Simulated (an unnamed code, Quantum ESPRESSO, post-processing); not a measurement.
Entries from a set of simulations; values are calculated unless marked as measured.

### Al(111) with five reversed steps (a twin lamella): ballistic transmission

The cell holds 25 atoms: 25 Al. Cell: a = 2.857 Å, b = 2.857 Å, c = 58.312 Å, α = 90.0°, β = 90.0°, γ = 60.0°. It derives from Al. Regions: left lead, 9 atoms (9 Al); channel, 7 atoms (7 Al); right lead, 9 atoms (9 Al). The structure is stacked along c, and the current runs across the ab planes.

| Property | Result |
| --- | --- |
| method | plane-wave DFT, PBEsol, GBRV ultrasoft pseudopotentials (and 3 further levels or steps) |
| program | Quantum ESPRESSO 7.5, the unnamed code and post-processing |
| settings of one run | cutoff 40 Ry, smearing, Marzari-Vanderbilt smearing, smearing width 0.01 Ry, SCF threshold 1.00e-7 Ry, gbrv-pbesol-1.5 potentials, 10×10×1 k-mesh |
| notes | The mean rests on 19 distinct points, the heaviest weighing 0.08, and the mesh was not tested, so even the second digit is unsure. The geometry is as built, not relaxed, and the leads are short. |
| conductance from T at the Fermi level, a cell (G₀ = 2e²/h) | 1.01 G₀ |
| conductance per area | 1111 S/μm² |
| lead channels per spin | 1.26 |
| the same conductance by the unnamed code | 1.01 G₀ |

The junction conducts 1.01 G₀ a cell at the Fermi level (PBEsol, GBRV ultrasoft). At the Fermi level the junction passes 81 % of what the leads offer.

Wall times in the study that this comes from, which may hold more runs than are used here (PBEsol, Al, 25 atoms), on shared hosts:

| program | run | k-mesh | cutoff | hardware | wall time |
| --- | --- | --- | --- | --- | --- |
| unnamed code | SCF and transmission | 10×10×1 | 420 eV | 2 threads of Arm Neoverse N1 | 69 s |

Each time is that of one step. Some steps read the files of earlier runs, which need not all be listed here.

[Hosts, paths, dates, database ids (printed as entryN), source tags and the programs' standing remarks are cut or masked in the printed files.]

[Maps of the electrostatic potential energy from the unnamed code leave out the sawtooth potential of an applied field or a dipole correction, so their vacuum need not be flat; planar profiles and work functions include it.]
